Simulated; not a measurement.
# Band gap of CaI2 (2H monolayer) from density functionals to GW

What gap does each level of theory give for CaI2 (2H monolayer), and in what time?

Main program and level: unnamed code; density functionals, hybrids and G0W0, plane waves, PAW.

### Step 1. Set-up

The cell holds 3 atoms: 1 Ca and 2 I. Its edges and angles: a = 4.377 Å, b = 4.377 Å, c = 31.000 Å, α = 90.0°, β = 90.0°, γ = 120.0°. Vacuum lies along c.

The structure was relaxed with PBE. The runs that relaxed it are not among those shown. Spin-orbit coupling is left out unless a step names it. The default PAW set here is soft_2. Its files were made with PBE. The Coulomb interaction is cut off across the vacuum.

### Step 2. PBE on the 6×6×1 mesh

Levels along a band path and on the mesh show where this functional puts the band edges.

This step: DFT, PBE, plane waves, PAW.

The input, input.yaml:

```yaml
crystal:
  lattice:
    - [4.3768936051, 0.0, 0.0]
    - [-2.1884468026, 3.7905010517, 0.0]
    - [0.0, 0.0, 31.0]
  atoms:
    - { symbol: Ca, position: [0.3333333333, 0.6666666667, 0.5] }
    - { symbol: I, position: [0.6666666667, 0.3333333333, 0.5627600542] }
    - { symbol: I, position: [0.6666666667, 0.3333333333, 0.4372399458] }
  periodic: [true, true, false]
kpoints:
  mp_grid: { grid: [6, 6, 1] }
  band_path:
    path:
      - [0, 0, 0]
      - [0.5, 0, 0]
      - [0.3333333333333, 0.3333333333333, 0]
      - [0, 0, 0]
    npoints: 10
hamiltonian:
  xc: pbe
scf:
  occupations: { method: fermi_dirac, width: 0.02 }
  n_extra_bands: 5
output:
  eigenvalues: true
  forces: true
  stress: true
  write_density: true
  write_potential: true
  elf: true
  volumetric_format: npy
```

The run is started by

```console
$ dft run input.yaml --threads 4 --pin off --max-ram 13824MiB --backend cpu --events-out ev --progress --plain --runs-dir out
```

Numbers of over 12 decimals in the logs are rounded to 6 here.

Log:

```text
scf.n_extra_bands = 5 over 22 filled bands (N_el = 44.0): the run solves 27 bands
Engine: dft, aarch64-unknown-linux-gnu
Pseudopotentials: kind: paw
Pseudopotential: Ca, paw, valence charge 10, recommended cutoff 420 eV (normal), Ca.paw
Pseudopotential: I, paw, valence charge 17, recommended cutoff 420 eV (normal), I.paw
Functional definition: PBE
  parameter kappa = 0.804
  parameter beta = 0.066725
  exchange = pbe_x(kappa = kappa, mu = beta*pi^2/3)
  correlation = pbe_c(beta = beta)
Crystal: 3 atoms, lattice volume = 514.309 Å³
Basis set: ecut = 420 eV, 10129 PW (Γ), exchange–correlation on 60×60×432 points (8 copies of the dense FFT grid, shifted against one another)
Bands: 27, of which v1, the nominal top of the filled ones, is band 22 counted from 1 (21 counted from 0)
Symmetry: 12 space group operations
Space group: P-6m2 (ITA 187), of the structure as read, at distance tolerance 8.0e-5 Å
k-points: 7 of 36 (time reversal used)
Non-local potential: Ca, projectors of the file, l = 0: 3, l = 1: 2, l = 2: 2
Non-local potential: I, projectors of the file, l = 0: 2, l = 1: 2, l = 2: 2, l = 3: 2
PAW form: soft (Blöchl's): semilocal exchange-correlation on the pseudo side does not see the compensation charge
PAW one-centre angular grid: Ca, 110 points (default); XC on 64 Gauss nodes
PAW one-centre angular grid: I, 590 points (default); XC on 64 Gauss nodes
Initial density: superposition of atomic densities (neutral atoms: chi_scale 0, normalization atom), corrected by the library's trained network
Initial wavefunctions: pseudopotential atomic-orbital guess
Functional: x = pbe(κ = 0.804, μ = 0.219515), c = pbe(β = 0.066725)
SCF iter   1: F=—  HF=-16847.295615 eV  |F-HF|=—  |Δ(HF+E_count)|=         —  Δρ=7.72e-4  dr2=1.18e-2  ethr=1.77e-3  ⟨swp⟩=21.6  Hψ=1840  notcnv=0
preconditioner: auto → Resta (q_TF=auto, 1.811 Å⁻¹)  ε∞=1.6  [insulator: Δε(μ)=3.267 eV  Ē_g=8.399 eV  σ=0.020 eV  W_gap=1.00  n_scr=58 (ndim 8)  ℏωp=6.5 eV  f_vac=0.750  D(μ)=0.00/eV (n_scr^D=0)  ε∞_Penn≈1.6  vacuum switching on, ρ_ref=5.1e-3 e/Å³]
SCF iter   2: F=—  HF=-16847.294929 eV  |F-HF|=—  |Δ(HF+E_count)|=   6.87e-4  Δρ=3.45e-4  dr2=1.70e-3  ethr=2.68e-5  ⟨swp⟩=5.4  Hψ=552  notcnv=0  defer=7
SCF iter   3: F=—  HF=-16847.295094 eV  |F-HF|=—  |Δ(HF+E_count)|=   1.65e-4  Δρ=1.63e-4  dr2=2.05e-4  ethr=3.87e-6  ⟨swp⟩=3.9  Hψ=395  notcnv=0  defer=7
SCF iter   4: F=—  HF=-16847.296012 eV  |F-HF|=—  |Δ(HF+E_count)|=   9.18e-4  Δρ=2.93e-5  dr2=7.94e-6  ethr=4.65e-7  ⟨swp⟩=2.6  Hψ=283  notcnv=0  defer=7
SCF iter   5: F=—  HF=-16847.296174 eV  |F-HF|=—  |Δ(HF+E_count)|=   1.63e-4  Δρ=6.43e-6  dr2=2.65e-7  ethr=1.80e-8  ⟨swp⟩=4.0  Hψ=418  notcnv=0  defer=7
SCF iter   6: F=-16847.296175 eV  HF=-16847.296175 eV  |F-HF|=1.93e-7  |Δ(HF+E_count)|=   2.07e-7  Δρ=1.97e-6  dr2=2.40e-8  ethr=2.27e-10  ⟨swp⟩=22.6  Hψ=1776  notcnv=0
SCF 1 converged in 6 iterations: F = -16847.296175 eV  dr2 = 2.40e-8
[...]
NSCF: frozen V_eff on 31 k-points
WARN: The output density's exchange-correlation potential varies sharply where the density is thin. Do not read a vacuum level from v_tot or v_xc, or from such a field of the output density. On a cell that repeats whose density bears no net charge and no dipole along the vacuum's axis use v_es (v_loc + v_h of the components); under efield.dipole_correction with no amplitude use v_es + v_field, which holds any externa [...]
SCF converged after 6 iterations
Free energy (F): -16847.296175 eV
Harris-Foulkes:  -16847.296175 eV  (|F-HF|=1.93e-7)
Internal energy: -16847.296175 eV  (E = F + TS)
E sigma→0 (E₀):  -16847.296175 eV
Fermi energy:    -5.070825 eV
--- Per-component energies (eV) ---
  E_band       = -1420.782630
  E_kinetic    = 654.503331
  E_local      = -65087.635016  (includes V_loc(G=0)·N_el)
  E_nonlocal   = -117.445534
  E_hartree    = 32228.598255
  E_xc         = -393.244295
  E_vxc        = -428.158576  (∫ρ·V_xc dr)
  E_paw        = -10491.716382  (= ΣΔE_a)
  E_vpaw       = -899.224417  (= ΣTr[D̂ρ^β])
  E_aug_tail   = -0.000030  (compensation charges beyond the density's cutoff)
  E_ewald      = 26359.643495
  E_smearing   = -0.000000  (= −TS)
  E_closure    = 0.000000  (closes the sum)
  Σ components = -16847.296175   (vs F -16847.296175, Δ=0.00e0)
--- Forces (eV/Å), atoms counted from 1 ---
  atom   1  Ca     0.00000000    -0.00000000     0.00000000
  atom   2  I     -0.00000000    -0.00000000     0.00079713
  atom   3  I     -0.00000000    -0.00000000    -0.00079713
  max |Σ_I F_I| component: 2.20e-17 eV/Å
--- 2D stress c σ (N/m, compression-positive) ---
        0.013478      -0.000000       0.000000
       -0.000000       0.013478       0.000000
        0.000000       0.000000       0.000000
  P = ½ c Tr σ = 0.0135 N/m
--- Band table (eV; the first three rows and the last of 7) ---
  k-point 0: bands = [... 18 lower, -7.0348, -7.0348, -6.7265, -6.7265, -2.5417, -2.3897, -1.8881, -1.8881, ... 1 higher]
  k-point 1: bands = [... 18 lower, -7.2757, -7.0991, -7.0005, -6.8873, -2.7344, -1.8294, -1.8021, -1.7871, ... 1 higher]
  k-point 2: bands = [... 18 lower, -8.0934, -7.2250, -7.1689, -6.9366, -3.2418, -1.6088, -1.4750, -1.4705, ... 1 higher]
  k-point 6: bands = [... 18 lower, -8.2567, -8.2113, -7.9127, -6.8819, -2.7822, -1.7816, -1.1581, -1.0194, ... 1 higher]
```

Run time: 8.1 s. Hardware: 4 threads of Arm Neoverse V1, shared host; peak memory 0.8 GiB; 30 s of CPU time.

In the SCF lines HF is the Harris–Foulkes energy and dr2 the Hartree energy of the density residual, in eV; the loop may stop once dr2 is under the threshold and the program's other checks hold. Hψ counts applications of the Hamiltonian.

Numbers from this step:

```yaml
filled_bands: 22
gap: 3.319 eV
valence_top_at: Γ
conduction_bottom_at: M
least_direct_gap: 3.488 eV
cell_height: 31 Å
thickness_between_outer_atoms: 3.891 Å
ionisation_potential_top_face: 6.727 eV
electron_affinity_top_face: 3.407 eV
```

Over mesh and path the gap is 3.319 eV, from k = Γ to k = (0.500, 0.000, 0.000). The least direct gap found is 3.488 eV, at k = (0.500, 0.000, 0.000). The program's warnings for this run: xc potential rough in thin density.

### Step 3. PBE+SOC on the 6×6×1 mesh

This run has two-component orbitals with spin-orbit coupling.

This step: DFT, PBE with spin-orbit coupling, plane waves, PAW.

input.yaml, as its differences from that of step 2:

```diff
@@ -22,4 +22,7 @@
 scf:
-  occupations: { method: fermi_dirac, width: 0.02 }
-  n_extra_bands: 5
+  occupations: { method: fixed }
+  n_extra_bands: 10
+magnetization:
+  noncollinear: true
+  spin_orbit: true
 output:
@@ -28,5 +31 @@
   stress: true
-  write_density: true
-  write_potential: true
-  elf: true
-  volumetric_format: npy
```

Log:

```text
[...]
non-collinear run that drives no moment, with spin-orbit: no starting moment large enough to seed its density (crystal.atoms[].spin), no starting occupations that ask for one, no magnetisation constraint and no magnetic field, so the semilocal B_xc is pinned to zero
Crystal: 3 atoms, lattice volume = 514.309 Å³
Basis set: ecut = 420 eV, 10129 PW (Γ), exchange–correlation on 60×60×432 points (8 copies of the dense FFT grid, shifted against one another)
Bands: 54, of which v1, the nominal top of the filled ones, is band 44 counted from 1 (43 counted from 0)
Symmetry: 12 space group operations + 12 with time reversal
[...]
k-points: 7 of 36 (time reversal used)
Projection manifold: j_resolved (fully-relativistic pseudo-atomic orbitals)
[...]
iter 1 solved again at ethr=1.04e-3 eV; its pass at ethr=3.10e-3 eV (dr2=4.60e-1 eV) is discarded
[...]
Fermi energy:    -6.383684 eV
[...]
--- Forces (eV/Å), atoms counted from 1 ---
  atom   1  Ca    -0.00000000    -0.00000000     0.00000000
  atom   2  I     -0.00000000    -0.00000000     0.00879286
  atom   3  I     -0.00000000    -0.00000000    -0.00879286
  max |Σ_I F_I| component: 3.01e-17 eV/Å
--- 2D stress c σ (N/m, compression-positive) ---
        0.031911      -0.000000       0.000000
       -0.000000       0.031911       0.000000
        0.000000       0.000000       0.000000
  P = ½ c Tr σ = 0.0319 N/m
--- Band table (eV; the first three rows and the last of 7) ---
  k-point 0: bands = [... 40 lower, -6.7215, -6.7215, -6.3837, -6.3837, -2.5320, -2.5320, -2.3769, -2.3769, ... 6 higher]
  k-point 1: bands = [... 40 lower, -6.7651, -6.7651, -6.6785, -6.6785, -2.7223, -2.7223, -1.8388, -1.8388, ... 6 higher]
  k-point 2: bands = [... 40 lower, -7.0695, -7.0695, -6.7317, -6.7317, -3.2309, -3.2309, -1.5979, -1.5979, ... 6 higher]
  k-point 6: bands = [... 40 lower, -7.8527, -7.6422, -6.8197, -6.8086, -2.8128, -2.7300, -1.7696, -1.7664, ... 6 higher]
[key lines of the parts left out:]
SCF converged after 9 iterations
Magnetization: |M| = 0.0000 μB,  M = (+0.0000, +0.0000, +0.0000) μB
Free energy (F): -16853.405050 eV
```

It took 57 s on 4 threads; peak memory 2.1 GiB; 3.8 min of CPU time.

Numbers from this step:

- filled bands: 44
- gap: 2.987 eV
- valence top at: Γ
- conduction bottom at: M
- least direct gap: 3.319 eV
- cell height: 31 Å
- thickness between outer atoms: 3.891 Å
- ionisation potential (top face): 6.384 eV
- electron affinity (top face): 3.397 eV

Over mesh and path the gap is 2.987 eV, from k = Γ to k = (0.500, 0.000, 0.000). The least direct gap found is 3.319 eV, at k = (0.500, 0.000, 0.000). PBE+SOC against PBE: 2.987 − 3.319 = −0.332 eV, with the same mesh, set of files (read in its fully relativistic form for the spin-orbit run) and cutoff, and both edges at the same k points.

### Step 4. r2SCAN on the 6×6×1 mesh

r2SCAN is a meta-GGA: it depends on the kinetic-energy density as well as on the density and its gradient.

This step: DFT, r2SCAN, plane waves, PAW.

input.yaml, as its differences from that of step 3:

```diff
@@ -13,16 +13,9 @@
   band_path:
-    path:
-      - [0, 0, 0]
-      - [0.5, 0, 0]
-      - [0.3333333333333, 0.3333333333333, 0]
-      - [0, 0, 0]
-    npoints: 10
+    path: [[0.0, 0.0, 0.0], [0.5, 0.0, 0.0], [0.3333333333, 0.3333333333, 0.0]]
+    npoints: 1
 hamiltonian:
-  xc: pbe
+  xc: r2scan
 scf:
   occupations: { method: fixed }
-  n_extra_bands: 10
-magnetization:
-  noncollinear: true
-  spin_orbit: true
+  n_extra_bands: 5
 output:
@@ -31 +24,5 @@
   stress: true
+  write_density: true
+  write_potential: true
+  elf: true
+  volumetric_format: npy
```

Log:

```text
[...]
Crystal: 3 atoms, lattice volume = 514.309 Å³
Basis set: ecut = 500 eV, 12911 PW (Γ), exchange–correlation on 128×128×960 points (64 copies of the dense FFT grid, shifted against one another)
Bands: 27, of which v1, the nominal top of the filled ones, is band 22 counted from 1 (21 counted from 0)
Symmetry: 12 space group operations
[...]
k-point 1: bands = [... 18 lower, -7.6223, -7.4539, -7.3470, -7.2328, -2.6273, -1.6332 (-1.6332°), -1.6191 (-1.6191°), -1.5778, ... 1 higher]
  k-point 2: bands = [... 18 lower, -8.4621, -7.5883, -7.5188, -7.2794, -3.1678, -1.3761, -1.2805, -1.2653, ... 1 higher]
  k-point 6: bands = [... 18 lower, -8.6336, -8.5832, -8.2805, -7.2224, -2.7131, -1.5939, -0.9503, -0.7954, ... 1 higher]
  ° read free of the cell's end (the report's vacuum.weakly_bound_levels)
[key lines of the parts left out:]
SCF converged after 7 iterations
Free energy (F): -16882.914044 eV
Fermi energy:    -7.070867 eV
P = ½ c Tr σ = -0.1845 N/m
```

Wall time 10 s (4 threads); peak memory 1.5 GiB.

Numbers from this step:

| Item | Value |
| --- | --- |
| gap | 3.724 eV |
| valence top at | Γ |
| conduction bottom at | M |
| least direct gap | 3.889 eV |
| ionisation potential (top face) | 7.071 eV |
| electron affinity (top face) | 3.347 eV |

Over mesh and listed points the gap is 3.724 eV, from k = Γ to k = (0.500, 0.000, 0.000). The least direct gap found is 3.889 eV, at k = (0.500, 0.000, 0.000). r2SCAN against PBE: 3.724 − 3.319 = +0.405 eV. The runs also differ in plane-wave cutoff (420 eV and 500 eV), so how much of this comes from the functional alone is not known. The program's warnings for this run: xc potential rough in thin density.

### Step 5. HSE06 on the 3×3×1 mesh

HSE06 mixes in a quarter of exact exchange at short range.

This step: DFT, HSE06, plane waves, PAW.

input.yaml, as its differences from that of step 4:

```diff
@@ -11,3 +11,3 @@
 kpoints:
-  mp_grid: { grid: [6, 6, 1] }
+  mp_grid: { grid: [3, 3, 1] }
   band_path:
@@ -16,3 +16,3 @@
 hamiltonian:
-  xc: r2scan
+  xc: hse06
 scf:
@@ -20,6 +20,5 @@
   n_extra_bands: 5
+  convergence: { dr2_threshold: 1.0e-10 }
 output:
   eigenvalues: true
-  forces: true
-  stress: true
   write_density: true
```

Log:

```text
[...]
davidson cushion auto → on  (no smearing: the cushion is to keep the highest requested band from converging to the state above it; pin scf.eigensolver.cushion to override)
Crystal: 3 atoms, lattice volume = 514.309 Å³
Basis set: ecut = 420 eV, 10129 PW (Γ)
Bands: 27, of which v1, the nominal top of the filled ones, is band 22 counted from 1 (21 counted from 0)
Symmetry: 12 space group operations
[...]
k-points: 3 of 9 (time reversal used)
[...]
Internal energy: -16857.686218 eV  (E = F + TS)
E sigma→0 (E₀):  -16857.686218 eV
Fermi energy:    -7.415377 eV
[...]
--- Band table (eV) ---
  k-point 0: bands = [... 18 lower, -7.7490, -7.7490, -7.4154, -7.4154, -2.3015, -1.8271, -1.2393, -1.2393, ... 1 higher]
  k-point 1: bands = [... 18 lower, -8.8988, -7.9764, -7.8860, -7.6416, -2.8772, -1.0328, -0.8421, -0.6872, ... 1 higher]
  k-point 2: bands = [... 18 lower, -9.0985, -9.0120, -8.7155, -7.5770, -2.3712, -1.1484, -0.4573, -0.1918, ... 1 higher]
  the weakly bound empty levels are not read free of the cell's end (exact_exchange)
[key lines of the parts left out:]
Free energy (F): -16857.686218 eV
```

Wall time 49 s (4 threads); peak memory 1.2 GiB.

This step gave:

- gap: 4.332 eV
- valence top at: Γ
- conduction bottom at: M
- least direct gap: 4.509 eV
- ionisation potential (top face): 7.415 eV
- electron affinity (top face): 3.084 eV
- exact-exchange fraction: 0.25

Over mesh and listed points the gap is 4.332 eV, from k = Γ to k = (0.500, 0.000, 0.000). The least direct gap found is 4.509 eV, at k = (0.500, 0.000, 0.000). On the 3×3×1 mesh alone the same run gives 4.538 eV, so that mesh misses an edge of HSE06: 4.538 − 4.332 = +0.206 eV. HSE06 against PBE: 4.332 − 3.319 = +1.013 eV. The runs also differ in mesh (6×6×1 and 3×3×1), so how much of this comes from the functional alone is not known. The program's warnings for this run: xc potential rough in thin density.

### Step 6. PBE0 on the 3×3×1 mesh

PBE0 mixes in a quarter of exact exchange at all distances.

This step: DFT, PBE0, plane waves, PAW.

input.yaml, as its differences from that of step 5:

```diff
@@ -16,3 +16,3 @@
 hamiltonian:
-  xc: hse06
+  xc: pbe0
 scf:
@@ -20,8 +20,3 @@
   n_extra_bands: 5
-  convergence: { dr2_threshold: 1.0e-10 }
 output:
   eigenvalues: true
-  write_density: true
-  write_potential: true
-  elf: true
-  volumetric_format: npy
```

Log:

```text
[...]
Crystal: 3 atoms, lattice volume = 514.309 Å³
Basis set: ecut = 420 eV, 10129 PW (Γ)
Bands: 27, of which v1, the nominal top of the filled ones, is band 22 counted from 1 (21 counted from 0)
Symmetry: 12 space group operations
[...]
k-points: 3 of 9 (time reversal used)
[...]
SCF iter   1: F=—  HF=-16847.242973 eV  |F-HF|=—  |Δ(HF+E_count)|=         —  Δρ=7.18e-4  dr2=1.16e-2  ethr=1.77e-3  ⟨swp⟩=12.0  Hψ=437  notcnv=0
[...]
Internal energy: -16856.156151 eV  (E = F + TS)
E sigma→0 (E₀):  -16856.156151 eV
Fermi energy:    -7.786979 eV
[...]
--- Band table (eV) ---
  k-point 0: bands = [... 18 lower, -8.1288, -8.1288, -7.7870, -7.7870, -1.9795, -1.4616, -0.8606, -0.8606, ... 1 higher]
  k-point 1: bands = [... 18 lower, -9.2976, -8.3579, -8.2668, -8.0217, -2.5321, -0.6703, -0.4730, -0.3035, ... 1 higher]
  k-point 2: bands = [... 18 lower, -9.4956, -9.4135, -9.1099, -7.9562, -2.0237, -0.7758, -0.0803, 0.1925, ... 1 higher]
  the weakly bound empty levels are not read free of the cell's end (exact_exchange)
[key lines of the parts left out:]
Free energy (F): -16856.156151 eV
```

Elapsed: 47 s, on 4 threads; peak memory 1.2 GiB.

This step gave:

- gap: 5.039 eV
- valence top at: Γ
- conduction bottom at: M
- least direct gap: 5.223 eV
- ionisation potential (top face): 7.787 eV
- electron affinity (top face): 2.748 eV
- exact-exchange fraction: 0.25

Over mesh and listed points the gap is 5.039 eV, from k = Γ to k = (0.500, 0.000, 0.000). The least direct gap found is 5.223 eV, at k = (0.500, 0.000, 0.000). On the 3×3×1 mesh alone the same run gives 5.255 eV, so that mesh misses an edge of PBE0: 5.255 − 5.039 = +0.216 eV. PBE0 against HSE06: 5.039 − 4.332 = +0.707 eV, with the same mesh, files and cutoff, and both edges at the same k points.

### Step 7. G0W0@PBE, 6×6×1 mesh, 683 empty bands, screening to 70 eV

G0W0 replaces the xc potential by a self-energy built once from the orbitals of the start. Levels are corrected in the window of bands that the input names, at points of the mesh.

This step: G0W0 on PBE, plane waves, PAW.

input.yaml, as its differences from that of step 6:

```diff
@@ -11,12 +11,13 @@
 kpoints:
-  mp_grid: { grid: [3, 3, 1] }
-  band_path:
-    path: [[0.0, 0.0, 0.0], [0.5, 0.0, 0.0], [0.3333333333, 0.3333333333, 0.0]]
-    npoints: 1
+  mp_grid: { grid: [6, 6, 1] }
 hamiltonian:
-  xc: pbe0
+  xc: pbe
 scf:
   occupations: { method: fixed }
-  n_extra_bands: 5
-output:
-  eigenvalues: true
+  convergence: { dr2_threshold: 1.0e-10 }
+gw:
+  n_empty_bands: 683
+  ecut_chi: 70.0
+  qp_bands: [v2, c2]
+  qp_kpoints: band_edges
+  screening: { model: contour_deformation }
```

Log:

```text
[...]
Crystal: 3 atoms, lattice volume = 514.309 Å³
Basis set: ecut = 420 eV, 10129 PW (Γ)
Bands: 27, of which v1, the nominal top of the filled ones, is band 22 counted from 1 (21 counted from 0)
Symmetry: 12 space group operations
[...]
k-points: 7 of 36 (time reversal used)
[...]
5    24     -1.4976    -7.4359    -4.9702   -14.4759  0.7661     0.7084     0.5722  root ?
     6    21     -7.9125   -16.5286     1.8287   -13.1448  0.7822    -9.5241    -9.4676  root
     6    22     -6.8817   -17.0969     1.4684   -14.1890  0.7961    -8.3583    -8.3212  root
     6    23     -2.7821    -5.9514    -3.9580   -11.4108  0.7969    -1.2340    -1.2808  root
     6    24     -1.7814    -6.6740    -4.7422   -13.3474  0.7765     0.2535     0.1497  root ?
[key lines of the parts left out:]
SCF converged after 9 iterations
Free energy (F): -16847.296185 eV
Fermi energy:    -6.726299 eV
```

Run time: 14 min. Hardware: 4 threads; peak memory 9.4 GiB.

Numbers from this step:

- bands summed: 705
- plane waves in the screening matrix: 625
- G0W0 gap over the corrected points: 5.982 eV
- k of the valence top: 0, 0, 0
- k of the conduction bottom: 0, -0.5, 0
- starting gap on the mesh: 3.319 eV
- Z at the valence top: 0.7978
- Z at the conduction bottom: 0.8112
- least direct G0W0 gap over the corrected points: 6.242 eV

Over all 7 irreducible mesh points the G0W0 gap is 5.982 eV, from k = Γ to k = (0.000, -0.500, 0.000). The PBE gap of this run on the mesh is 3.319 eV. The two states that bound the G0W0 gap lie that far apart at the start, so the correction of the gap is 5.982 − 3.319 = +2.663 eV. The program marks 2 of the 28 corrected levels as in doubt (energies apart), neither edge state among them.

(Continued in part 2 of 2.)

[Paths, hosts, dates, memory and timing lines, banners, echoed tables and standing remarks are left out of the program output.]

[Logs are printed without paths, hosts, clocks, repeated set-up lines and the standing remarks that a program may print on its own settings, such as how far it seeks lower states.]

[Runs of the session that timed out or met a known fault of the program may be left out.]

[Cells called generated may have been cut or substituted from an entry of the Crystallography Open Database or the Materials Project.]

[Hosts, paths, dates, database ids (printed as entryN), source tags and the programs' standing remarks are cut or masked in the printed files.]
